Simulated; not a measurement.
# SrTe (001) on Nb(100): work function and capacitance, part 3 of 5

How does SrTe (001) on Nb(100) act as a gate dielectric or work-function layer?

Plane-wave DFT, PBEsol, built-in PAW.

So far, work function, upper face (eV): step 2 (the bare metal) 3.67; step 3 (12 atoms, units 1) 2.86.

**6. Film on the metal, relaxed, 14 atoms, units 2**

System of this step: 2 units of SrTe (001) on Nb(100). The cell holds 14 atoms: 10 Nb, 2 Sr and 2 Te. Cell: a = 4.709 Å, b = 4.709 Å, c = 31.053 Å, α = 90.0°, β = 90.0°, γ = 90.0°. Regions: metal, 10 atoms (10 Nb); film, 4 atoms (2 Sr and 2 Te). Vacuum lies along c.

The next thickness, treated alike, to see whether the work function has settled and what the added layers screen.

input.yaml reads:

```yaml
crystal:
  lattice:
    - [4.70933116, 0.0, 0.0]
    - [0.0, 4.70933116, 0.0]
    - [0.0, 0.0, 31.0533894266]
  atoms:
    - { symbol: Nb, position: [0.0, 0.0, 0.2898234353] }
    - { symbol: Nb, position: [0.5, 0.5, 0.2898234353] }
    - { symbol: Nb, position: [0.0, 0.5, 0.3425744356] }
    - { symbol: Nb, position: [0.5, 0.0, 0.3425744356] }
    - { symbol: Nb, position: [0.0, 0.0, 0.395325436] }
    - { symbol: Nb, position: [0.5, 0.5, 0.395325436] }
    - { symbol: Nb, position: [0.0, 0.5, 0.4480764363] }
    - { symbol: Nb, position: [0.5, 0.0, 0.4480764363] }
    - { symbol: Nb, position: [0.0, 0.0, 0.5008274367] }
    - { symbol: Nb, position: [0.5, 0.5, 0.5008274367] }
    - { symbol: Sr, position: [0.5, 0.5, 0.6029418937] }
    - { symbol: Te, position: [0.0, 0.0, 0.6029418937] }
    - { symbol: Sr, position: [0.0, 0.0, 0.7101765647] }
    - { symbol: Te, position: [0.5, 0.5, 0.7101765647] }
kpoints:
  mp_grid: { grid: [8, 8, 1] }
hamiltonian:
  xc: pbesol
scf:
  occupations: { method: fermi_dirac, width: 0.1 }
  convergence: { dr2_threshold: 1.0e-09 }
efield:
  axis: 3
  dipole_correction: true
  ramp_position: 0.97
  ramp_width: 0.06
relax:
  f_tol: 0.01
  max_steps: 90
  constraints: [{ sites: [0, 1, 2, 3] }]
output:
  dos: { projected: true, e_range: [-8, 6] }
  bader: true
  write_potential: true
  write_density: true
  volumetric_format: npy
  elf: true
```

Run with:

```bash
dft run input.yaml --threads 4 --pin off --max-ram 12288MiB --backend cpu --events-out ev --progress --plain --runs-dir out
```

Numbers of over 12 decimals in the logs are rounded to 6 here.

What it wrote:

```text
[...]
Crystal: 14 atoms, lattice volume = 688.696 Å³
Basis set: ecut = 420 eV, 13431 PW (Γ), exchange–correlation on 64×64×432 points (8 copies of the dense FFT grid, shifted against one another)
Bands: 110, of which v1, the nominal top of the filled ones, is band 91 counted from 1 (90 counted from 0)
Symmetry: 8 space group operations
[...]
k-points: 15 of 64
[...]
SCF iter   1: F=—  HF=-65741.153291 eV  |F-HF|=—  |Δ(HF+E_count)|=         —  Δρ=7.95e-3  dr2=6.99e0  ethr=1.77e-3  p=0.088 e·Å  D=2.31e-2 V/Å  ΔV_dip=-0.72 eV  dr2_dipole=5.57e-2  V_vac-E_F(+/−)=3.36/4.08 eV  ⟨swp⟩=12.6  Hψ=8598  notcnv=0
[...]
SCF iter  12: F=-65740.880687 eV  HF=-65740.880687 eV  |F-HF|=5.24e-10  |Δ(HF+E_count)|=   5.86e-9  Δρ=1.70e-7  dr2=4.67e-10  ethr=1.00e-12  p=0.122 e·Å  D=3.21e-2 V/Å  ΔV_dip=-1.00 eV  dr2_dipole=5.70e-11  V_vac-E_F(+/−)=2.78/3.77 eV  ⟨swp⟩=11.5  Hψ=11245  notcnv=0
SCF 1 converged in 12 iterations: F = -65740.880687 eV  dr2 = 4.67e-10
[...]
relax step   1: F+E_penalty+E_count = -65740.88068679 eV  Δ(F+E_penalty+E_count) = +0.000e0 eV  max|allowed force component| = 2.677e0 eV/Å  Δτ_max = 0.0000 Å  (12 SCF iters, accepted)
[...]
SCF iter   1: F=—  HF=-65741.482503 eV  |F-HF|=—  |Δ(HF+E_count)|=         —  Δρ=7.64e-3  dr2=2.01e0  ethr=8.53e-4  p=0.122 e·Å  D=3.21e-2 V/Å  ΔV_dip=-1.00 eV  dr2_dipole=2.02e-1  V_vac-E_F(+/−)=2.82/3.82 eV  ⟨swp⟩=1.4  Hψ=5293  notcnv=0
[...]
eigensolver tolerance schedule calibrated: the retry pair's looser diagonalisation under-reported the residual by θ = 0.23 (0.40/decade); ethr = c·dr2/N_el runs at the constant in force after the calibration composes with the one it found (an armed cap, an earlier calibration), c = 6.1e-3
[...]
SCF iter   2: F=—  HF=-65741.379835 eV  |F-HF|=—  |Δ(HF+E_count)|=   1.03e-1  Δρ=3.19e-3  dr2=1.31e-1  ethr=6.77e-5  p=0.119 e·Å  D=3.13e-2 V/Å  ΔV_dip=-0.97 eV  dr2_dipole=6.12e-4  V_vac-E_F(+/−)=2.82/3.79 eV  ⟨swp⟩=3.6  Hψ=3482  notcnv=0
[...]
SCF iter  10: F=-65741.364598 eV  HF=-65741.364598 eV  |F-HF|=3.80e-9  |Δ(HF+E_count)|=   3.60e-8  Δρ=2.73e-7  dr2=6.82e-10  ethr=1.00e-12  p=0.124 e·Å  D=3.25e-2 V/Å  ΔV_dip=-1.01 eV  dr2_dipole=2.20e-11  V_vac-E_F(+/−)=2.77/3.78 eV  ⟨swp⟩=9.2  Hψ=12484  notcnv=0
SCF 2 converged in 10 iterations: F = -65741.364598 eV  dr2 = 6.82e-10
relax step   2: F+E_penalty+E_count = -65741.36459782 eV  Δ(F+E_penalty+E_count) = -4.839e-1 eV  max|allowed force component| = 9.075e-1 eV/Å  Δτ_max = 0.1949 Å  (10 SCF iters, accepted)
[...]
SCF iter  11: F=-65741.514540 eV  HF=-65741.514540 eV  |F-HF|=1.00e-9  |Δ(HF+E_count)|=   7.00e-9  Δρ=1.41e-7  dr2=2.61e-10  ethr=1.00e-12  p=0.098 e·Å  D=2.58e-2 V/Å  ΔV_dip=-0.80 eV  dr2_dipole=3.37e-11  V_vac-E_F(+/−)=2.97/3.77 eV  ⟨swp⟩=10.9  Hψ=10918  notcnv=0
SCF 3 converged in 11 iterations: F = -65741.514540 eV  dr2 = 2.61e-10
relax step   3: F+E_penalty+E_count = -65741.51454022 eV  Δ(F+E_penalty+E_count) = -1.499e-1 eV  max|allowed force component| = 2.825e-1 eV/Å  Δτ_max = 0.1990 Å  (11 SCF iters, accepted)
[...]
relax step   4: F+E_penalty+E_count = -65741.56945230 eV  Δ(F+E_penalty+E_count) = -5.491e-2 eV  max|allowed force component| = 1.180e-1 eV/Å  Δτ_max = 0.1932 Å  (10 SCF iters, accepted)
[...]
relax step   5: F+E_penalty+E_count = -65741.58033420 eV  Δ(F+E_penalty+E_count) = -1.088e-2 eV  max|allowed force component| = 4.034e-2 eV/Å  Δτ_max = 0.1303 Å  (10 SCF iters, accepted)
[...]
relax step   6: F+E_penalty+E_count = -65741.58103174 eV  Δ(F+E_penalty+E_count) = -6.975e-4 eV  max|allowed force component| = 1.738e-2 eV/Å  Δτ_max = 0.0106 Å  (8 SCF iters, accepted)
SCF iter   1: F=—  HF=-65741.580140 eV  |F-HF|=—  |Δ(HF+E_count)|=         —  Δρ=9.39e-5  dr2=3.90e-4  ethr=8.23e-6  p=0.096 e·Å  D=2.52e-2 V/Å  ΔV_dip=-0.78 eV  dr2_dipole=8.07e-5  V_vac-E_F(+/−)=2.99/3.77 eV  ⟨swp⟩=1.7  Hψ=2105  notcnv=0
[...]
SCF iter   7: F=-65741.581069 eV  HF=-65741.581069 eV  |F-HF|=8.73e-11  |Δ(HF+E_count)|=   7.47e-9  Δρ=1.12e-7  dr2=1.46e-10  ethr=1.00e-12  p=0.096 e·Å  D=2.53e-2 V/Å  ΔV_dip=-0.79 eV  dr2_dipole=1.52e-11  V_vac-E_F(+/−)=2.98/3.77 eV  ⟨swp⟩=10.0  Hψ=11056  notcnv=0
SCF 7 converged in 7 iterations: F = -65741.581069 eV  dr2 = 1.46e-10
relax step   7: F+E_penalty+E_count = -65741.58106944 eV  Δ(F+E_penalty+E_count) = -3.770e-5 eV  max|allowed force component| = 1.464e-3 eV/Å  Δτ_max = 0.0036 Å  (7 SCF iters, accepted)
[...]
SCF converged after 7 iterations
Free energy (F): -65741.581069 eV
[...]
Internal energy: -65741.166429 eV  (E = F + TS)
E sigma→0 (E₀):  -65741.373749 eV
Entropy (-TS):   -0.414641 eV (-29.617 meV/atom)
Fermi energy:    4.708083 eV
Dipole field:    D = 0.025338 V/Å  (p = 0.096438 e·Å, saw-weighted, corrected)
Work function:   Φ+ = 2.9824 eV   Φ− = 3.7692 eV
[...]
--- Forces (eV/Å), atoms counted from 1 ---
  atom   1  Nb     0.00000000     0.00000000     1.65247841
  atom   2  Nb     0.00000000     0.00000000     1.75724442
  atom   3  Nb     0.00000000     0.00000000    -1.70485653
  atom   4  Nb     0.00000000     0.00000000    -1.70485653
  atom   5  Nb     0.00000000     0.00000000    -0.00019412
  atom   6  Nb     0.00000000     0.00000000    -0.00017679
  atom   7  Nb    -0.00000000     0.00000000     0.00052944
  atom   8  Nb     0.00000000     0.00000000     0.00052944
  atom   9  Nb    -0.00000000     0.00000000     0.00069306
  atom  10  Nb    -0.00000000     0.00000000    -0.00054820
  atom  11  Sr    -0.00000000     0.00000000     0.00010540
  atom  12  Te     0.00000000     0.00000000     0.00034548
  atom  13  Sr     0.00000000     0.00000000    -0.00146435
  atom  14  Te    -0.00000000     0.00000000     0.00016733
  max |Σ_I F_I| component: 3.54e-6 eV/Å
--- Band table (eV; the first three rows and the last of 15) ---
  k-point 0: bands = [... 87 lower, 4.7043, 4.8402, 4.9511, 4.9511, 5.0730, 5.0956, 5.1237, 5.1237, ... 15 higher]
  k-point 1: bands = [... 87 lower, 4.5476, 4.5912, 4.8041, 4.9126, 5.0192, 5.0797, 5.1200, 5.3524, ... 15 higher]
  k-point 2: bands = [... 87 lower, 4.1570, 4.1945, 4.3957, 4.5916, 4.9698, 5.0127, 5.1358, 5.1686, ... 15 higher]
  k-point 14: bands = [... 87 lower, 4.2861, 4.2861, 4.3266, 4.3696, 4.8671, 5.0178, 5.0178, 5.4525, ... 15 higher]
--- Relaxed structure (7 steps of the walk, 7 accepted, 0 SCFs on fresh bases) ---
  F+E_penalty+E_count = -65741.58106944 eV   max|allowed force component| = 1.464e-3 eV/Å
  atoms:
    - { symbol: Nb, position: [0.0, 0.0, 0.289823] }
    - { symbol: Nb, position: [0.500000, 0.500000, 0.289823] }
    - { symbol: Nb, position: [0.0, 0.500000, 0.342574] }
    - { symbol: Nb, position: [0.500000, 0.0, 0.342574] }
    - { symbol: Nb, position: [0, 0.0, 0.392990] }
    - { symbol: Nb, position: [0.500000, 0.500000, 0.393105] }
    - { symbol: Nb, position: [0, 0.500000, 0.447103] }
    - { symbol: Nb, position: [0.500000, 0.0, 0.447103] }
    - { symbol: Nb, position: [0, 0.0, 0.496449] }
    - { symbol: Nb, position: [0.500000, 0.500000, 0.487068] }
    - { symbol: Sr, position: [0.500000, 0.500000, 0.593795] }
    - { symbol: Te, position: [0, 0.0, 0.589794] }
    - { symbol: Sr, position: [0, 0.0, 0.693638] }
    - { symbol: Te, position: [0.500000, 0.500000, 0.699507] }
--- Bader charges: 14 sites ---
  site symbol  charge [e]  shift [e]
     0     Nb     -0.0733     0.0000
     1     Nb     -0.0812     0.0000
     2     Nb      0.0144     0.0000
     3     Nb      0.0144     0.0000
     4     Nb      0.1078     0.0000
     5     Nb      0.1562     0.0000
     6     Nb     -0.0123     0.0000
     7     Nb     -0.0123     0.0000
     8     Nb      0.1837     0.0000
     9     Nb     -0.2772     0.0000
    10     Sr      1.3412     0.0000
    11     Te     -1.3548     0.0000
    12     Sr      1.4229     0.0000
    13     Te     -1.4295     0.0000
  estimated error of the sums over rays = 8.8e-4 e
```

Wall time 5 min (4 threads of Arm Neoverse V1, shared host); peak memory 2.4 GiB; 20 min of CPU time.

The steps of the relaxation:

| step | energy less that of the first step (eV) | largest force component (eV/Å) |
| --- | --- | --- |
| 1 | 0.0000 | 2.6767 |
| 2 | -0.4839 | 0.9075 |
| 3 | -0.6339 | 0.2825 |
| 4 | -0.6888 | 0.1180 |
| 5 | -0.6996 | 0.0403 |
| 6 | -0.7003 | 0.0174 |
| 7 | -0.7004 | 0.0015 |

The run keeps the 8 symmetry operations that it works with, so distortions that break them were not tested.

The atoms that moved most (Å):

| atom | dx | dy | dz | length |
| --- | --- | --- | --- | --- |
| Sr13 | 0.000 | 0.000 | -0.514 | 0.514 |
| Nb10 | 0.000 | 0.000 | -0.427 | 0.427 |
| Te12 | 0.000 | 0.000 | -0.408 | 0.408 |
| Te14 | 0.000 | 0.000 | -0.331 | 0.331 |
| Sr11 | 0.000 | 0.000 | -0.284 | 0.284 |
| Nb9 | 0.000 | 0.000 | -0.136 | 0.136 |
| Nb5 | 0.000 | 0.000 | -0.073 | 0.073 |
| Nb6 | 0.000 | 0.000 | -0.069 | 0.069 |

This step gave:

```yaml
energy_at_zero_smearing: -65741.3737 eV
work_function_upper_face: 2.982 eV
work_function_lower_face: 3.769 eV
dipole_along_the_normal: 0.09644 e·Å
step_between_the_vacuum_levels: -0.7869 eV
```

The density of states has structure finer than the step of the table below, so its rows give means over 0.25 eV, whole bins alone (the curve runs from -8 to 2 eV). Peaks (eV: height): -3.260: 42.2, -2.320: 28.9, -2.180: 25.8, -1.400: 27.5, -1.120: 27.5, 0.390: 27.9, 1.790: 25.9.

Density of states against energy, zero at the Fermi level; means over each step:

energy (eV), density of states (states/eV a cell) and a bar:
```
    -5.75        0.0 
    -5.50        0.4 #
    -5.25        0.7 #
    -5.00        0.8 #
    -4.75        0.8 #
    -4.50        1.0 #
    -4.25        3.2 ####
    -4.00        6.0 ########
    -3.75       10.0 ##############
    -3.50       10.7 ###############
    -3.25       15.3 #####################
    -3.00       17.0 ########################
    -2.75       17.7 #########################
    -2.50       20.3 ############################
    -2.25       21.6 ##############################
    -2.00       14.3 ####################
    -1.75       16.4 #######################
    -1.50       17.2 ########################
    -1.25       14.8 #####################
    -1.00       13.9 ###################
    -0.75       15.0 #####################
    -0.50       13.1 ##################
    -0.25       14.8 #####################
     0.00        9.8 ##############
     0.25       15.5 #####################
     0.50       14.4 ####################
     0.75       16.6 #######################
     1.00       10.7 ###############
     1.25       10.2 ##############
     1.50       11.4 ################
     1.75       16.0 ######################
```

Projected DOS per atom over height of the atomic layer and energy from the Fermi level. Layers: Nb2 Nb2 Nb2 Nb2 Nb2 SrTe SrTe from below.

Values in states/eV, 22 rows by 7 columns, each cell a mean:
```
1.81 0.88 0.91 0.47 0.73 0.10 0.36
1.42 0.50 0.82 0.41 1.04 0.13 0.09
1.90 0.65 0.81 0.65 1.98 0.08 0.03
2.54 0.84 0.69 0.84 1.83 0.10 0.03
1.74 0.86 0.81 0.84 1.42 0.08 0.01
1.87 1.11 1.21 1.04 1.47 0.06 0.01
1.78 1.21 1.19 1.36 1.80 0.10 0.01
1.51 1.60 1.49 1.55 1.34 0.10 0.02
1.35 1.58 1.21 1.69 1.22 0.26 0.43
1.08 1.29 1.27 1.22 1.38 0.75 2.80
1.22 1.48 1.30 1.26 1.08 1.39 1.43
0.55 1.11 1.36 1.14 0.73 0.97 0.78
0.28 0.54 0.73 0.74 0.63 1.45 0.57
0.15 0.22 0.18 0.21 0.34 0.91 0.22
0.04 0.10 0.12 0.11 0.07 0.04 0.01
0.03 0.09 0.11 0.09 0.05 0.01 0.00
0.02 0.05 0.06 0.04 0.02 0.00 0.00
0.00 0.00 0.00 0.00 0.00 0.00 0.00
0.00 0.00 0.00 0.00 0.00 0.00 0.00
0.00 0.00 0.00 0.00 0.00 0.00 0.00
0.00 0.00 0.00 0.00 0.00 0.00 0.00
0.00 0.00 0.00 0.00 0.00 0.00 0.00
```
Columns: height of the atomic layer (Å) from 9 to 21.6 (not evenly spaced); rows upwards: energy from the Fermi level (eV) from -7.95 to 1.95.

Electrostatic potential energy in the ca plane at fractional y = 0.000, with atoms of Nb and Te and Sr within 0.2 Å of it. With pseudopotentials it is smooth inside the atoms' cores, unlike the true potential.

Values in eV, 7 rows by 16 columns, each cell a mean:
```
-57  -3  -7 -58 -13   1 -52 -27  -3   1  -5   1 -50 -42   2   7
 -6   0   0  -6   0   0  -5   1   5  -4   2   5  -4  -3   5   7
  5 -32 -31   4 -18 -42   1   8   8   7   7   7   6   6   7   8
  4 -55 -53   3 -34 -69  -2   9   8   7   7   8   7   7   8   8
  4 -18 -18   4  -9 -25   2   7   8   6   7   7   4   5   7   8
-17   2   0 -17  -1   3 -15  -5   3  -7  -2   4 -13 -11   4   7
-69  -5 -10 -70 -18  -1 -63 -35  -4   6  -4   1 -60 -52   2   7
```
Columns run along c (16.0 Å, from fractional 0.29 to 0.80 of the cell; values clipped at the 3rd and 97th percentile), rows up along a (4.7 Å). Atoms in or near the plane, at fractional coordinates: Nb at (0.29, 0.00), Nb at (0.34, 0.50), Nb at (0.39, 0.00), Nb at (0.45, 0.50), Nb at (0.50, 0.00), Te at (0.59, 0.00), Sr at (0.69, 0.00).

Valence density in the ca plane at fractional y = 0.000, with atoms of Nb and Te and Sr within 0.2 Å of it. It is the smooth field of the valence electrons, not physical close to the nuclei.

Ten steps, logarithmic in the rise over the least value, from '0' (0 e/Å³) to '9' (15 e/Å³), each cell a mean:
```
22357775212367774223689742113566641000000000
22245653222245653112356432112455421000000000
22222322222223321111223221000122210000000000
44322222344322110000111110000000000000000000
77632123577531110000000000000000000000000000
77742124677742100000000000000000000000000000
77642124677642100000000000000000000000000000
66432122466431110000011100000000000000000000
33222222233222211001122211000011100000000000
22234432222234432112334321101244310000000000
22256764212256764223578632112566531000000000
22367775212367775223699852113555642000000000
```
Columns run along c (16.0 Å, from fractional 0.33 to 0.85 of the cell), rows up along a (4.7 Å). Atoms in or near the plane, at fractional coordinates: Nb at (0.34, 0.50), Nb at (0.39, 0.00), Nb at (0.45, 0.50), Nb at (0.50, 0.00), Te at (0.59, 0.00), Sr at (0.69, 0.00).

ELF in the ca plane at fractional y = 0.000, with atoms of Nb and Te and Sr within 0.2 Å of it. It is the smooth field of the valence electrons, not physical close to the nuclei.

Ten even steps from '0' (0.00) to '9' (0.87), each cell a mean:
```
43267585233277686266400257516964896100000000
54247873244247873157543568513899972000000000
33322322333323321146776787400356410000000000
55323432355333322124678875200000000000000000
88732433788732443211234432100000000000000000
44742324743841344210001100000001100000000000
66842423876841344211112211000000000000000000
88633433587533432112466653100000000000000000
33222222233333221135778886300022100000000000
44334542344334541157655678501689841000000000
54258885244268884267521367515998994000000000
43276276233386376266300157517931796100000000
```
Columns run along c (16.0 Å, from fractional 0.33 to 0.85 of the cell), rows up along a (4.7 Å). Atoms in or near the plane, at fractional coordinates: Nb at (0.34, 0.50), Nb at (0.39, 0.00), Nb at (0.45, 0.50), Nb at (0.50, 0.00), Te at (0.59, 0.00), Sr at (0.69, 0.00).

The relaxation took 7 steps and lowered the energy by 0.70 eV; the largest force on the free atoms ends at 0.0015 eV/Å.

The work function is now 2.98 eV, -0.69 eV from the bare metal.

**7. Single point, 14 atoms, units 2, field 0.1 V/Å**

input.yaml reads:

```yaml
crystal:
  lattice:
    - [4.70933116, 0.0, 0.0]
    - [0.0, 4.70933116, 0.0]
    - [0.0, 0.0, 31.0533894266]
  atoms:
    - { symbol: Nb, position: [0.0, 0.0, 0.2898234353] }
    - { symbol: Nb, position: [0.5, 0.5, 0.2898234353] }
    - { symbol: Nb, position: [0.0, 0.5, 0.3425744356] }
    - { symbol: Nb, position: [0.5, 0.0, 0.3425744356] }
    - { symbol: Nb, position: [0.0, 0.0, 0.3929896095] }
    - { symbol: Nb, position: [0.5, 0.5, 0.3931048518] }
    - { symbol: Nb, position: [0.0, 0.5, 0.4471029581] }
    - { symbol: Nb, position: [0.5, 0.0, 0.4471029581] }
    - { symbol: Nb, position: [0.0, 0.0, 0.4964486395] }
    - { symbol: Nb, position: [0.5, 0.5, 0.4870675786] }
    - { symbol: Sr, position: [0.5, 0.5, 0.5937950749] }
    - { symbol: Te, position: [0.0, 0.0, 0.5897939352] }
    - { symbol: Sr, position: [0.0, 0.0, 0.6936379014] }
    - { symbol: Te, position: [0.5, 0.5, 0.6995069381] }
kpoints:
  mp_grid: { grid: [8, 8, 1] }
hamiltonian:
  xc: pbesol
scf:
  occupations: { method: fermi_dirac, width: 0.1 }
  convergence: { dr2_threshold: 1.0e-10 }
efield:
  axis: 3
  dipole_correction: true
  ramp_position: 0.97
  ramp_width: 0.06
  amplitude: 0.1
output:
  write_potential: true
  write_density: true
  volumetric_format: npy
```

What it wrote:

```text
[...]
Crystal: 14 atoms, lattice volume = 688.696 Å³
Basis set: ecut = 420 eV, 13431 PW (Γ)
Bands: 110, of which v1, the nominal top of the filled ones, is band 91 counted from 1 (90 counted from 0)
Symmetry: 8 space group operations
[...]
k-points: 15 of 64
[...]
k-point 0: bands = [... 87 lower, 4.6586, 4.7678, 4.9048, 4.9048, 5.0436, 5.0773, 5.0773, 5.0836, ... 15 higher]
  k-point 1: bands = [... 87 lower, 4.5015, 4.5412, 4.7577, 4.8506, 4.9732, 5.0332, 5.0837, 5.3060, ... 15 higher]
  k-point 2: bands = [... 87 lower, 4.1105, 4.1471, 4.3491, 4.5402, 4.9241, 4.9649, 5.0896, 5.1224, ... 15 higher]
  k-point 14: bands = [... 87 lower, 4.2441, 4.2441, 4.2801, 4.3239, 4.8211, 4.9777, 4.9777, 5.4061, ... 15 higher]
[key lines of the parts left out:]
SCF converged after 18 iterations
Free energy (F): -65741.600576 eV
Fermi energy:    4.661559 eV
Dipole field:    D = 0.077088 V/Å  (p = 0.293397 e·Å, saw-weighted, corrected)
```

The job ended after 1.7 min (4 threads; peak memory 2.4 GiB; 6.8 min of CPU time).

The dipole is 0.293 e·Å.

**8. Atoms held, 14 atoms, units 2, field -0.1 V/Å**

Edit input.yaml of step 7 so:

```diff
@@ -32,3 +32,3 @@
   ramp_width: 0.06
-  amplitude: 0.1
+  amplitude: -0.1
 output:
```

What it wrote:

```text
[...]
Crystal: 14 atoms, lattice volume = 688.696 Å³
Basis set: ecut = 420 eV, 13431 PW (Γ)
Bands: 110, of which v1, the nominal top of the filled ones, is band 91 counted from 1 (90 counted from 0)
Symmetry: 8 space group operations
[...]
k-points: 15 of 64
[...]
k-point 0: bands = [... 87 lower, 4.7472, 4.9094, 4.9946, 4.9946, 5.0986, 5.1054, 5.1673, 5.1673, ... 15 higher]
  k-point 1: bands = [... 87 lower, 4.5909, 4.6384, 4.8477, 4.9724, 5.0623, 5.1232, 5.1526, 5.3960, ... 15 higher]
  k-point 2: bands = [... 87 lower, 4.2007, 4.2392, 4.4394, 4.6401, 5.0127, 5.0574, 5.1793, 5.2122, ... 15 higher]
  k-point 14: bands = [... 87 lower, 4.3255, 4.3255, 4.3703, 4.4126, 4.9103, 5.0553, 5.0553, 5.4960, ... 15 higher]
[key lines of the parts left out:]
SCF converged after 21 iterations
Free energy (F): -65741.581279 eV
Fermi energy:    4.751759 eV
Dipole field:    D = -0.026360 V/Å  (p = -0.100324 e·Å, saw-weighted, corrected)
```

Elapsed: 1.9 min, on 4 threads; peak memory 2.4 GiB.

The dipole is -0.100 e·Å.

(Continued in part 4 of 5.)

[Logs are printed without paths, hosts, clocks, repeated set-up lines and the standing remarks that a program may print on its own settings, such as how far it seeks lower states.]

[Hosts, paths, dates, database ids (printed as entryN), source tags and the programs' standing remarks are cut or masked in the printed files.]

[Maps of the electrostatic potential energy from the program leave out the sawtooth potential of an applied field or a dipole correction, so their vacuum need not be flat; planar profiles and work functions include it.]
